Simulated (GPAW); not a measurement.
Computed results, one entry a study.

```
! title: C K-edge XANES of rock-salt (TiC)₁₋ₓ(ZrC)ₓ at x = 0.25
! method: X-ray absorption from dipole matrix elements to empty bands, plane-wave PAW LDA (and 2 further levels or steps)
! program: GPAW 26.7.0
! settings of one run: absorber element C, edge K, core hole XCH, cutoff 500 eV, 4×4×4 k-mesh, smearing width 0.1 eV, charge keyword -1 e, hole distance 6.252 Å, k mesh spectrum 6×6×6, empty bands 130, core width tabulated 0.0868 eV
! cost: 6 runs, 44 min in all on 4 MPI ranks of Arm Neoverse V2, shared host (the runs of this entry)
! notes: The holes are only 6.3 Å apart, so the shape is probably not converged with cell size; no larger cell was run here.
! absorber and edge: C K, atom 2 of the ground-state input (counted from 1)
! surroundings: 2 Ti at 2.16 Å, 2 Ti at 2.21 Å and 2 Zr at 2.26 Å (distorted octahedral)
! highest intensity below 16 eV: 4.1 eV above the zero, height 1.92
! photon energy of the zero, with the added terms: 278.1 eV (raw 284.8 eV; LDA puts this hole about 3 eV below PBE, itself good to a few eV)
CELL_PARAMETERS angstrom
0.00000 4.42100 4.42100
4.42100 0.00000 4.42100
4.42100 4.42100 0.00000
ATOMIC_POSITIONS crystal
Zr 0.99887 0.00028 0.99944
C 0.74880 0.26100 0.24939
Ti 0.99882 0.00042 0.49942
C 0.74368 0.25558 0.74406
Ti 0.99877 0.50032 0.99930
C 0.74877 0.73962 0.24926
Ti 0.99909 0.50043 0.49920
C 0.75407 0.74508 0.75462
Ti 0.49898 0.00033 0.99921
C 0.24351 0.25557 0.24415
Zr 0.49877 0.00040 0.49940
C 0.24877 0.26117 0.74941
Ti 0.49880 0.50030 0.99949
C 0.25415 0.74513 0.25468
Ti 0.49901 0.50034 0.49944
C 0.24897 0.73954 0.74953
```

[Logs are printed without paths, hosts, clocks, repeated set-up lines and the standing remarks that a program may print on its own settings, such as how far it seeks lower states.]

[Hosts, paths, dates, database ids (printed as entryN), source tags and the programs' standing remarks are cut or masked in the printed files.]

[Lists of maxima count a maximum above −3 eV only where it reaches 4 % of the highest in the window and stands out from its surroundings by 2 % of it (1.5 % where it reaches 55 %); shoulders and weaker maxima are passed over, and of the rest the first, up to two pre-edge ones and the few strongest are named.]
